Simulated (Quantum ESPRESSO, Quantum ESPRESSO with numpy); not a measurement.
## MgO: Seebeck coefficient, 300 K against p-type doping, fitted and tested on a withheld row

System: MgO, 1 Mg and 1 O in the cell, space group Fm-3m. Cell as run: a = 2.980, b = 2.980, c = 2.980 Å, angles 60.0, 60.0, 60.0°, 2 atoms. From the study “Band extrema and thermoelectric coefficients of MgO”.

Method: DFT PBEsol, scalar-relativistic, plane waves, GBRV ultrasoft pseudopotentials (Quantum ESPRESSO 7.5). Settings shared by all rows: cutoff 45 Ry. Semilocal functionals usually give gaps that are too small, and light masses that are too light along with them. Without spin–orbit coupling the valence top is threefold; the coupling would split off one band and change the heavy-hole masses.

Mean of the diagonal.

Results; the value marked ? is withheld:

| p-type doping (cm⁻³) | Seebeck coefficient, 300 K (μV/K) |
| --- | --- |
| 1.000e17 | 908.6 |
| 1.000e18 | 710.3 |
| 3.000e18 | ? |
| 1.000e19 | 512.1 |
| 3.000e19 | 417.9 |
| 1.000e20 | 315.9 |
| 3.000e20 | 225.8 |
| 1.000e21 | 136.0 |

Q: What Seebeck coefficient, 300 K should the row at p-type doping = 3.000e18 cm⁻³ hold? Fit a suitable law to the other rows.

**Law.** For a non-degenerate semiconductor the Seebeck coefficient moves by (k/e) ln 10 = 198 μV/K for each decade of carriers, a straight line in log10 n. Only rows with |S| over 200 μV/K (a picked bound, near the onset of degeneracy) and past any maximum of |S| are used. In symbols, S = c0 + c1 log10 n, with Seebeck coefficient, 300 K in μV/K.

**Fit.** Least squares on 6 rows: the means are 18.9923 for log10 n and 515.1 for the value; the sums about the means are Sxx = 8.40871 and Sxy = -1655.06. So c1 = Sxy/Sxx = -196.827 and c0 = 515.1 − c1 × 18.9923 = 4253.3.

| p-type doping (cm⁻³) | log10 n | computed | fit | computed − fit |
| --- | --- | --- | --- | --- |
| 1.000e17 | 17 | 908.6 | 907.24 | 1.36 |
| 1.000e18 | 18 | 710.3 | 710.41 | -0.11 |
| 1.000e19 | 19 | 512.1 | 513.59 | -1.49 |
| 3.000e19 | 19.477 | 417.9 | 419.70 | -1.80 |
| 1.000e20 | 20 | 315.9 | 316.76 | -0.86 |
| 3.000e20 | 20.477 | 225.8 | 222.87 | 2.93 |

The slope is -197 μV/K a decade, 99 % of the non-degenerate 198.

**Prediction.** At p-type doping = 3.000e18 cm⁻³, log10 n = 18.477, so the law predicts 616.53 μV/K. The computed value is 615.6 μV/K, 0.93 below the prediction (0.2 % of it). The row lies between fitted rows, so this is an interpolation. The miss is smaller than the rms residual of the fit, 1.66.

Wall times in the study that this comes from, which may hold more runs than are used here (Quantum ESPRESSO's pw.x, PBEsol, MgO, 2 atoms, cutoff 45 Ry), all on 4 MPI ranks of Intel Xeon Platinum 8375C at 2.90GHz (Ice Lake), shared host:

| run | k-mesh | dense mesh | runs | wall time |
| --- | --- | --- | --- | --- |
| SCF | 8×8×8 | – | 2 | 2 to 2.2 s each |
| cell relaxation | 8×8×8 | – | 1 | 4.7 s |
| states at fixed density | 18×18×18 | 18×18×18 | 1 | 3.5 s |
| bands at fixed density | – | – | 2 | 1.9 to 2.5 s each |

Each time is that of one step. Some steps read the files of earlier runs, which need not all be listed here.

[Hosts, paths, dates, database ids (printed as entryN), source tags and the programs' standing remarks are cut or masked in the printed files.]
